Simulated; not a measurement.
## 3-layer 1T-BiTeBr (AA) in a perpendicular field

Aim: how the 3-layer 1T-BiTeBr (AA) screens a field along its normal, and what the field does to its bands. A positive field points along +c.

Method: plane-wave DFT, PBE-D3(BJ), built-in PAW, in the first sound run; inputs show where later runs differ.

### Step 1. Starting point

The cell holds 9 atoms: 3 Br, 3 Bi and 3 Te. Its edges and angles: a = 4.296 Å, b = 4.296 Å, c = 62.632 Å, α = 90.0°, β = 90.0°, γ = 120.0°. Regions: layer 1: 1T-BiTeBr, 3 atoms (1 Br, 1 Bi and 1 Te); layer 2: 1T-BiTeBr, 3 atoms (1 Br, 1 Bi and 1 Te); layer 3: 1T-BiTeBr, 3 atoms (1 Br, 1 Bi and 1 Te). Vacuum lies along c.

Coordinates:

```cif
data_structure
_symmetry_space_group_name_H-M 'P 1'
_symmetry_Int_Tables_number 1
_cell_length_a 4.2965
_cell_length_b 4.2965
_cell_length_c 62.6325
_cell_angle_alpha 90.000
_cell_angle_beta 90.000
_cell_angle_gamma 120.000
_cell_volume 1001.29
loop_
_atom_site_label
_atom_site_type_symbol
_atom_site_fract_x
_atom_site_fract_y
_atom_site_fract_z
_atom_site_occupancy
Br1 Br 0.66667 0.33333 0.37361 1
Bi2 Bi 0.00000 0.00000 0.39698 1
Te3 Te 0.33333 0.66667 0.42328 1
Br4 Br 0.66667 0.33333 0.47517 1
Bi5 Bi 0.00000 0.00000 0.49854 1
Te6 Te 0.33333 0.66667 0.52483 1
Br7 Br 0.66667 0.33333 0.57672 1
Bi8 Bi 0.00000 0.00000 0.60010 1
Te9 Te 0.33333 0.66667 0.62639 1
```

### Step 2. Relaxing the slab

The starting cell is a guess, so the in-plane lattice and the atoms are relaxed first, with the slab cut off from its images along the normal.

File input.yaml:

```yaml
crystal:
  lattice:
    - [4.2965, 0.0, 0.0]
    - [-2.14825, 3.7208781474, 0.0]
    - [0.0, 0.0, 62.6324693023]
  atoms:
    - { symbol: Br, position: [0.6666666667, 0.3333333333, 0.3736081343] }
    - { symbol: Bi, position: [0.0, 0.0, 0.3969845995] }
    - { symbol: Te, position: [0.3333333333, 0.6666666667, 0.4232760323] }
    - { symbol: Br, position: [0.6666666667, 0.3333333333, 0.4751660509] }
    - { symbol: Bi, position: [0.0, 0.0, 0.4985425162] }
    - { symbol: Te, position: [0.3333333333, 0.6666666667, 0.5248339491] }
    - { symbol: Br, position: [0.6666666667, 0.3333333333, 0.5767239677] }
    - { symbol: Bi, position: [0.0, 0.0, 0.6001004329] }
    - { symbol: Te, position: [0.3333333333, 0.6666666667, 0.6263918657] }
  periodic: [true, true, false]
kpoints:
  mp_grid: { grid: [12, 12, 1] }
hamiltonian:
  xc: pbe
  dispersion: d3bj
scf:
  occupations: { method: fermi_dirac, width: 0.05 }
  convergence: { dr2_threshold: 1.0e-09 }
relax:
  f_tol: 0.004
  max_steps: 90
  cell: {}
output:
  write_potential: true
  write_density: true
  volumetric_format: npy
```

Launch:

```
$ dft run input.yaml --threads 4 --pin off --max-ram 12288MiB --backend cpu --events-out ev --progress --plain --runs-dir out
```

Numbers of over 12 decimals in the logs are rounded to 6 here.

Log:

```text
Warning: relax.cell: scf.convergence.dr2_threshold = 1e-9 eV is looser than the 1.34868542961e-10 eV advised for a relaxation that steers and ends on the stress (1e-10 eV for each atom of the cell: 9, times the square of relax.cell.stress_2d_tol = 0.05 N/m over 25.8 Å (the atoms' height at the walk's start and 5 Å past either face), 1.936e-2 GPa, over a crystal's default 0.05). What an SCF threshold leaves in a stress goes as its square root, and in the free energy as the threshold itself, and one threshold admits the most on a small cell: [figures from the program's tests cut] Set scf.convergence.dr2_threshold to 1.34868542961e-10 eV or tighter. [rest of the remark cut]
Engine: dft, x86_64-unknown-linux-gnu
Pseudopotentials: kind: paw
Pseudopotential: Br, paw, valence charge 7, recommended cutoff 420 eV (normal), Br.paw
Pseudopotential: Bi, paw, valence charge 15, recommended cutoff 420 eV (normal), Bi.paw
Pseudopotential: Te, paw, valence charge 16, recommended cutoff 420 eV (normal), Te.paw
Functional definition: PBE
  parameter kappa = 0.804
  parameter beta = 0.066725
  exchange = pbe_x(kappa = kappa, mu = beta*pi^2/3)
  correlation = pbe_c(beta = beta)
Crystal: 9 atoms, lattice volume = 1001.290 Å³
Basis set: ecut = 420 eV, 19463 PW (Γ), exchange–correlation on 60×60×864 points (8 copies of the dense FFT grid, shifted against one another)
Bands: 69, of which v1, the nominal top of the filled ones, is band 57 counted from 1 (56 counted from 0)
Symmetry: 6 space group operations
Space group: P3m1 (ITA 156), of the structure as read, at distance tolerance 1.0e-4 Å
k-points: 19 of 144 (time reversal used)
Non-local potential: Br, projectors of the file, l = 0: 2, l = 1: 2, l = 2: 2
Non-local potential: Bi, projectors of the file, l = 0: 2, l = 1: 2, l = 2: 2, l = 3: 2
Non-local potential: Te, projectors of the file, l = 0: 2, l = 1: 2, l = 2: 2, l = 3: 2
PAW form: soft (Blöchl's): semilocal exchange-correlation on the pseudo side does not see the compensation charge
PAW one-centre angular grid: Br, 110 points (default); XC on 64 Gauss nodes
PAW one-centre angular grid: Bi, 590 points (default); XC on 64 Gauss nodes
PAW one-centre angular grid: Te, 590 points (default); XC on 64 Gauss nodes
Initial density: superposition of atomic densities (neutral atoms: chi_scale 0, normalization atom), corrected by the library's trained network
Initial wavefunctions: pseudopotential atomic-orbital guess
Functional: x = pbe(κ = 0.804, μ = 0.219515), c = pbe(β = 0.066725)
SCF iter   1: F=—  HF=-66485.312102 eV  |F-HF|=—  |Δ(HF+E_count)|=         —  Δρ=9.74e-4  dr2=1.35e-1  ethr=1.77e-3  ⟨swp⟩=19.6  Hψ=9193  notcnv=0  defer=10
preconditioner: auto → Resta (q_TF=auto, 1.899 Å⁻¹)  ε∞=1.9  [insulator: Δε(μ)=0.679 eV  Ē_g=9.215 eV  σ=0.050 eV  W_gap=0.99  n_scr=138 (ndim 8)  ℏωp=8.6 eV  f_vac=0.690  D(μ)=0.00/eV (n_scr^D=0)  ε∞_Penn≈1.9  vacuum switching on, ρ_ref=6.2e-3 e/Å³]
SCF iter   2: F=—  HF=-66485.340330 eV  |F-HF|=—  |Δ(HF+E_count)|=   2.82e-2  Δρ=1.85e-3  dr2=4.23e-1  ethr=1.19e-4  ⟨swp⟩=4.8  Hψ=3466  notcnv=0  defer=59
SCF iter   3: F=—  HF=-66485.301775 eV  |F-HF|=—  |Δ(HF+E_count)|=   3.86e-2  Δρ=3.60e-4  dr2=8.53e-3  ethr=1.19e-4  ⟨swp⟩=3.6  Hψ=1989  notcnv=0  defer=58
SCF iter   4: F=—  HF=-66485.302047 eV  |F-HF|=—  |Δ(HF+E_count)|=   2.73e-4  Δρ=1.80e-4  dr2=1.83e-3  ethr=7.49e-6  ⟨swp⟩=2.8  Hψ=2235  notcnv=0  defer=58
SCF iter   5: F=—  HF=-66485.302101 eV  |F-HF|=—  |Δ(HF+E_count)|=   5.40e-5  Δρ=1.31e-4  dr2=1.23e-3  ethr=1.61e-6  ⟨swp⟩=2.8  Hψ=1988  notcnv=0  defer=58
SCF iter   6: F=—  HF=-66485.302036 eV  |F-HF|=—  |Δ(HF+E_count)|=   6.50e-5  Δρ=6.25e-5  dr2=1.66e-4  ethr=1.08e-6  ⟨swp⟩=1.6  Hψ=1320  notcnv=0  defer=58
SCF iter   7: F=—  HF=-66485.302057 eV  |F-HF|=—  |Δ(HF+E_count)|=   2.04e-5  Δρ=1.99e-5  dr2=9.24e-6  ethr=1.45e-7  ⟨swp⟩=2.9  Hψ=2040  notcnv=0  defer=58
SCF iter   8: F=—  HF=-66485.301850 eV  |F-HF|=—  |Δ(HF+E_count)|=   2.07e-4  Δρ=1.34e-5  dr2=1.33e-5  ethr=8.11e-9  ⟨swp⟩=3.1  Hψ=2336  notcnv=0  defer=58
SCF iter   9: F=—  HF=-66485.301849 eV  |F-HF|=—  |Δ(HF+E_count)|=   7.46e-7  Δρ=4.83e-6  dr2=6.85e-7  ethr=8.11e-9  ⟨swp⟩=2.1  Hψ=1594  notcnv=0  defer=58
SCF iter  10: F=—  HF=-66485.301849 eV  |F-HF|=—  |Δ(HF+E_count)|=   1.67e-7  Δρ=1.62e-6  dr2=6.72e-8  ethr=6.01e-10  ⟨swp⟩=3.1  Hψ=2557  notcnv=0  defer=58
SCF iter  11: F=—  HF=-66485.301849 eV  |F-HF|=—  |Δ(HF+E_count)|=   4.10e-8  Δρ=6.67e-7  dr2=2.71e-8  ethr=5.89e-11  ⟨swp⟩=3.1  Hψ=2348  notcnv=0  defer=58
SCF iter  12: F=—  HF=-66485.301849 eV  |F-HF|=—  |Δ(HF+E_count)|=   7.09e-9  Δρ=4.94e-7  dr2=2.54e-8  ethr=2.38e-11  ⟨swp⟩=2.5  Hψ=1652  notcnv=0  defer=58
SCF iter  13: F=—  HF=-66485.301849 eV  |F-HF|=—  |Δ(HF+E_count)|=  5.68e-10  Δρ=2.28e-7  dr2=4.45e-9  ethr=2.23e-11  ⟨swp⟩=1.6  Hψ=1366  notcnv=0  defer=58
SCF iter  14: F=-66485.301849 eV  HF=-66485.301849 eV  |F-HF|=3.20e-10  |Δ(HF+E_count)|=   2.76e-9  Δρ=8.43e-8  dr2=1.72e-10  ethr=1.00e-12  ⟨swp⟩=9.6  Hψ=9692  notcnv=0
SCF 1 converged in 14 iterations: F = -66485.301849 eV  dr2 = 1.72e-10
  greatest PAW one-centre occupation: 0.998 electrons in one spin orbital (limit 2), on the Te atom at site 5 (counted from 0), in its partial waves of l = 2
relax step   1: F+E_penalty+E_count = -66485.30184932 eV  Δ(F+E_penalty+E_count) = +0.000e0 eV  max|allowed force component| = 1.627e0 eV/Å  Δτ_max = 0.0000 Å  P = +9.615 N/m  Ω = 1001.290 Å³  fix = [c, alpha, beta]  reactions: c +0.000 N/m  (14 SCF iters, accepted)
Crystal: 9 atoms, lattice volume = 1018.629 Å³
Basis set: ecut = 420 eV, 20003 PW (Γ), exchange–correlation on 60×60×864 points (8 copies of the dense FFT grid, shifted against one another)
Initial density: handed on by an earlier stage of this run
Initial wavefunctions: those handed on with the density
iter 1 solved again at ethr=5.59e-4 eV; its pass at ethr=3.10e-3 eV (dr2=6.38e-1 eV) is discarded
SCF iter   1: F=—  HF=-66486.294130 eV  |F-HF|=—  |Δ(HF+E_count)|=         —  Δρ=2.64e-3  dr2=6.47e-1  ethr=5.59e-4  ⟨swp⟩=2.2  Hψ=7992  notcnv=0
preconditioner: auto → Resta (q_TF=auto, 1.894 Å⁻¹)  ε∞=1.9  [insulator: Δε(μ)=1.199 eV  Ē_g=8.935 eV  σ=0.050 eV  W_gap=1.00  n_scr=138 (ndim 8)  ℏωp=8.5 eV  f_vac=0.686  D(μ)=0.00/eV (n_scr^D=0)  ε∞_Penn≈1.9  vacuum switching on, ρ_ref=5.8e-3 e/Å³]
SCF iter   2: F=—  HF=-66486.610660 eV  |F-HF|=—  |Δ(HF+E_count)|=   3.17e-1  Δρ=5.34e-3  dr2=2.72e1  ethr=5.59e-4  ⟨swp⟩=4.2  Hψ=3724  notcnv=0  defer=100  recentre
[...]
relax step   5: F+E_penalty+E_count = -66486.28311833 eV  Δ(F+E_penalty+E_count) = -1.196e-3 eV  max|allowed force component| = 3.513e-2 eV/Å  Δτ_max = 0.0452 Å  P = +0.422 N/m  Ω = 988.333 Å³  energy of the carried Pulay correction = +6.021e-4 eV  fix = [c, alpha, beta]  reactions: c +0.000 N/m  (13 SCF iters, accepted)
[...]
relax step   6: F+E_penalty+E_count = -66486.28435228 eV  Δ(F+E_penalty+E_count) = -1.234e-3 eV  max|allowed force component| = 9.284e-3 eV/Å  Δτ_max = 0.0152 Å  P = +0.056 N/m  Ω = 993.351 Å³  energy of the carried Pulay correction = +3.680e-4 eV  fix = [c, alpha, beta]  reactions: c +0.000 N/m  (10 SCF iters, accepted)
[...]
relax step   7: F+E_penalty+E_count = -66486.28439275 eV  Δ(F+E_penalty+E_count) = -4.048e-5 eV  max|allowed force component| = 1.634e-3 eV/Å  Δτ_max = 0.0071 Å  P = -0.004 N/m  Ω = 993.779 Å³  energy of the carried Pulay correction = +3.481e-4 eV  fix = [c, alpha, beta]  reactions: c -0.000 N/m  (10 SCF iters, accepted)
[...]
relax step   8: F+E_penalty+E_count = -66486.28441050 eV  Δ(F+E_penalty+E_count) = -1.775e-5 eV  max|allowed force component| = 4.718e-4 eV/Å  Δτ_max = 0.0053 Å  P = -0.003 N/m  Ω = 993.601 Å³  energy of the carried Pulay correction = +3.563e-4 eV  fix = [c, alpha, beta]  reactions: c -0.000 N/m  (9 SCF iters, accepted)
Initial wavefunctions: pseudopotential atomic-orbital guess (no wavefunctions were taken with the density)
iter 1 solved again at ethr=1.98e-6 eV; its pass at ethr=3.10e-3 eV (dr2=2.26e-3 eV) is discarded
SCF iter   1: F=—  HF=-66486.284327 eV  |F-HF|=—  |Δ(HF+E_count)|=         —  Δρ=4.61e-6  dr2=7.63e-8  ethr=1.98e-6  ⟨swp⟩=5.3  Hψ=13489  notcnv=0
eigensolver tolerance schedule: the retry pair's looser diagonalisation over-reported the residual by 29568.50 of it (diagonalisation noise at an unbounded share of the residual, at the tolerance the schedule requests for it); recorded, not acted on — ethr = c·dr2/N_el stays at c = 1.0e-1
SCF iter   2: F=—  HF=-66486.284059 eV  |F-HF|=—  |Δ(HF+E_count)|=   2.67e-4  Δρ=2.88e-6  dr2=2.10e-7  ethr=6.69e-11  ⟨swp⟩=6.6  Hψ=5700  notcnv=0
SCF iter   3: F=—  HF=-66486.284059 eV  |F-HF|=—  |Δ(HF+E_count)|=   4.25e-8  Δρ=1.20e-6  dr2=1.12e-7  ethr=6.69e-11  ⟨swp⟩=2.4  Hψ=1927  notcnv=0
SCF iter   4: F=—  HF=-66486.284059 eV  |F-HF|=—  |Δ(HF+E_count)|=   1.96e-9  Δρ=1.07e-6  dr2=1.00e-7  ethr=6.69e-11  ⟨swp⟩=2.9  Hψ=2485  notcnv=0
SCF iter   5: F=—  HF=-66486.284059 eV  |F-HF|=—  |Δ(HF+E_count)|=   8.60e-9  Δρ=5.27e-7  dr2=1.78e-8  ethr=6.69e-11  ⟨swp⟩=2.1  Hψ=1657  notcnv=0
SCF iter   6: F=—  HF=-66486.284059 eV  |F-HF|=—  |Δ(HF+E_count)|=  9.46e-10  Δρ=3.32e-7  dr2=1.24e-8  ethr=1.56e-11  ⟨swp⟩=2.6  Hψ=1879  notcnv=0
SCF iter   7: F=—  HF=-66486.284059 eV  |F-HF|=—  |Δ(HF+E_count)|=  4.07e-10  Δρ=1.37e-7  dr2=1.70e-9  ethr=1.09e-11  ⟨swp⟩=1.9  Hψ=1703  notcnv=0
SCF iter   8: F=-66486.284059 eV  HF=-66486.284059 eV  |F-HF|=9.90e-10  |Δ(HF+E_count)|=  7.28e-11  Δρ=6.06e-8  dr2=3.94e-10  ethr=1.00e-12  ⟨swp⟩=16.7  Hψ=9735  notcnv=0
SCF 9 converged in 8 iterations: F = -66486.284059 eV  dr2 = 3.94e-10
relax step   9: F+E_penalty+E_count = -66486.28405940 eV  Δ(F+E_penalty+E_count) = +3.511e-4 eV  max|allowed force component| = 4.664e-4 eV/Å  Δτ_max = 0.0000 Å  P = -0.005 N/m  Ω = 993.601 Å³  fix = [c, alpha, beta]  reactions: c -0.000 N/m  stress off target by 4.87e-3 N/m on what of the cell is left free  SCF on the basis re-selected at this cell (its energy is not comparable with the rows above)  (8 SCF iters)
basis re-selected at this cell: Δ(F+E_penalty+E_count) = +3.511e-4 eV, ΔP = -0.002 N/m vs the last step (what re-selecting the basis moved, of the pressure what is left beyond the Pulay correction that the steps carried, after the strain that the cell walked since its last selection, with what the two solves' SCF thresholds leave and, on support functions, any second-order correction that the steps lacked; it is no m [...]
WARN: The output density's exchange-correlation potential varies sharply where the density is thin. Do not read a vacuum level from v_tot or v_xc, or from such a field of the output density. On a cell that repeats whose density bears no net charge and no dipole along the vacuum's axis use v_es (v_loc + v_h of the components); under efield.dipole_correction with no amplitude use v_es + v_field, which holds any externa [...]
SCF converged after 8 iterations
Free energy (F): -66486.284059 eV
Harris-Foulkes:  -66486.284059 eV  (|F-HF|=9.90e-10)
Internal energy: -66486.283162 eV  (E = F + TS)
E sigma→0 (E₀):  -66486.283611 eV
Entropy (-TS):   -0.000898 eV (-0.100 meV/atom)
Fermi energy:    -5.139516 eV
--- Per-component energies (eV) ---
  E_band       = -2701.066237
  E_kinetic    = 1842.459547
  E_local      = -698571.855167  (includes V_loc(G=0)·N_el)
  E_nonlocal   = 965.313926
  E_hartree    = 348074.903079
  E_xc         = -1620.090243
  E_vxc        = -1054.830891  (∫ρ·V_xc dr)
  E_paw        = -52714.988506  (= ΣΔE_a)
  E_vpaw       = -2031.956148  (= ΣTr[D̂ρ^β])
  E_aug_tail   = -0.001867  (compensation charges beyond the density's cutoff)
  E_ewald      = 335540.817879
  E_disp       = -2.841811  (pairwise vdW)
  E_smearing   = -0.000898  (= −TS)
  E_closure    = 0.000000  (closes the sum)
  Σ components = -66486.284059   (vs F -66486.284059, Δ=0.00e0)
--- Forces (eV/Å), atoms counted from 1 ---
  atom   1  Br     0.00000000     0.00000000     0.00040239
  atom   2  Bi    -0.00000000    -0.00000000    -0.00014024
  atom   3  Te    -0.00000000    -0.00000000    -0.00040828
  atom   4  Br    -0.00000000     0.00000000     0.00039744
  atom   5  Bi    -0.00000000    -0.00000000    -0.00009995
  atom   6  Te    -0.00000000    -0.00000000    -0.00030635
  atom   7  Br     0.00000000     0.00000000     0.00046646
  atom   8  Bi    -0.00000000    -0.00000000     0.00007618
  atom   9  Te     0.00000000    -0.00000000    -0.00038696
  max |Σ_I F_I| component: 6.75e-7 eV/Å
--- 2D stress c σ (N/m, compression-positive) ---
       -0.004865       0.000000      -0.000000
        0.000000      -0.004865      -0.000000
       -0.000000      -0.000000      -0.000000
  P = ½ c Tr σ = -0.0049 N/m
--- Band table (eV; the first three rows and the last of 19) ---
  k-point 0: bands = [... 53 lower, -6.3441, -5.6057, -5.6057, -5.5633, -5.0456, -4.3073, -4.2170, -4.2170, ... 8 higher]
  k-point 1: bands = [... 53 lower, -6.2536, -5.8702, -5.6626, -5.4109, -4.7632, -4.2283, -4.1054, -4.0008, ... 8 higher]
  k-point 2: bands = [... 53 lower, -6.3336, -6.1154, -5.7935, -5.4220, -4.5974, -3.8501, -3.8472, -3.7133, ... 8 higher]
  k-point 18: bands = [... 53 lower, -6.6507, -6.6269, -6.3095, -5.8338, -3.9853, -3.1021, -3.0676, -2.8445, ... 8 higher]
  the weakly bound empty levels are not read free of the cell's end (no_gap_told)
--- Relaxed structure (8 steps of the walk, 8 accepted, 1 SCFs on fresh bases) ---
  F+E_penalty+E_count = -66486.28405940 eV   max|allowed force component| = 4.664e-4 eV/Å   (the final SCF, on the basis selected at the relaxed cell)
  cell:  # Å, volume = 993.6015 Å³
    - [4.279973, -1.2232443144009092e-18, 0]
    - [-2.139986, 3.706565, 0]
    - [0, 0, 62.6324693023]
  atoms:
    - { symbol: Br, position: [0.666667, 0.333333, 0.366109] }
    - { symbol: Bi, position: [1.7292053147552453e-18, 0, 0.395382] }
    - { symbol: Te, position: [0.333333, 0.666667, 0.423557] }
    - { symbol: Br, position: [0.666667, 0.333333, 0.470688] }
    - { symbol: Bi, position: [-1.4604598904822169e-18, 0, 0.499896] }
    - { symbol: Te, position: [0.333333, 0.666667, 0.528000] }
    - { symbol: Br, position: [0.666667, 0.333333, 0.575154] }
    - { symbol: Bi, position: [-4.5733078982352886e-18, 0, 0.604339] }
    - { symbol: Te, position: [0.333333, 0.666667, 0.632503] }
```

Run time: 4.4 min. Hardware: 4 threads of Intel Xeon Platinum 8375C at 2.90GHz (Ice Lake), shared host; peak memory 2.5 GiB; 17 min of CPU time.

Step by step:

| step | energy less that of the first step (eV) | largest force component (eV/Å) | volume (Å³) |
| --- | --- | --- | --- |
| 1 | 0.0000 | 1.6274 | 1001.29 |
| 2 | -0.9172 | 0.3583 | 1018.63 |
| 3 | -0.9749 | 0.1086 | 1004.72 |
| 4 | -0.9801 | 0.0916 | 998.55 |
| 5 | -0.9813 | 0.0351 | 988.33 |
| 6 | -0.9825 | 0.0093 | 993.35 |
| 7 | -0.9825 | 0.0016 | 993.78 |
| 8 | -0.9826 | 0.0005 | 993.60 |
| 9* | -0.9822 | 0.0005 | 993.60 |

Relaxation steps marked * repeat the geometry before them on a plane-wave basis chosen anew for their cell, so energy and pressure can jump there.

The run keeps the 6 symmetry operations that it works with, so distortions that break them were not tested.

| cell as run | before | after | change |
| --- | --- | --- | --- |
| a (Å) | 4.296 | 4.280 | -0.4 % |
| b (Å) | 4.296 | 4.280 | -0.4 % |

The atoms that moved most (Å, along periodic axes as changes of fractional coordinates times the final cell, across vacuum about the mean position):

| atom | dx | dy | dz | length |
| --- | --- | --- | --- | --- |
| Br1 | 0.000 | 0.000 | -0.470 | 0.470 |
| Te9 | 0.000 | 0.000 | 0.383 | 0.383 |
| Br4 | 0.000 | 0.000 | -0.280 | 0.280 |
| Bi8 | 0.000 | 0.000 | 0.265 | 0.265 |
| Te6 | 0.000 | 0.000 | 0.198 | 0.198 |
| Bi2 | 0.000 | 0.000 | -0.100 | 0.100 |
| Br7 | 0.000 | 0.000 | -0.098 | 0.098 |
| Bi5 | 0.000 | 0.000 | 0.085 | 0.085 |

This step gave:

```
energy at zero smearing : -66486.2836 eV
```

The lattice constant a goes from 4.296 to 4.280 Å.

(Part 1 of 4 ends here.)

[Logs are printed without paths, hosts, clocks, repeated set-up lines and the standing remarks that a program may print on its own settings, such as how far it seeks lower states.]

[Hosts, paths, dates, database ids (printed as entryN), source tags and the programs' standing remarks are cut or masked in the printed files.]

[Maps of the electrostatic potential energy from the program leave out the sawtooth potential of an applied field or a dipole correction, so their vacuum need not be flat; planar profiles and work functions include it.]
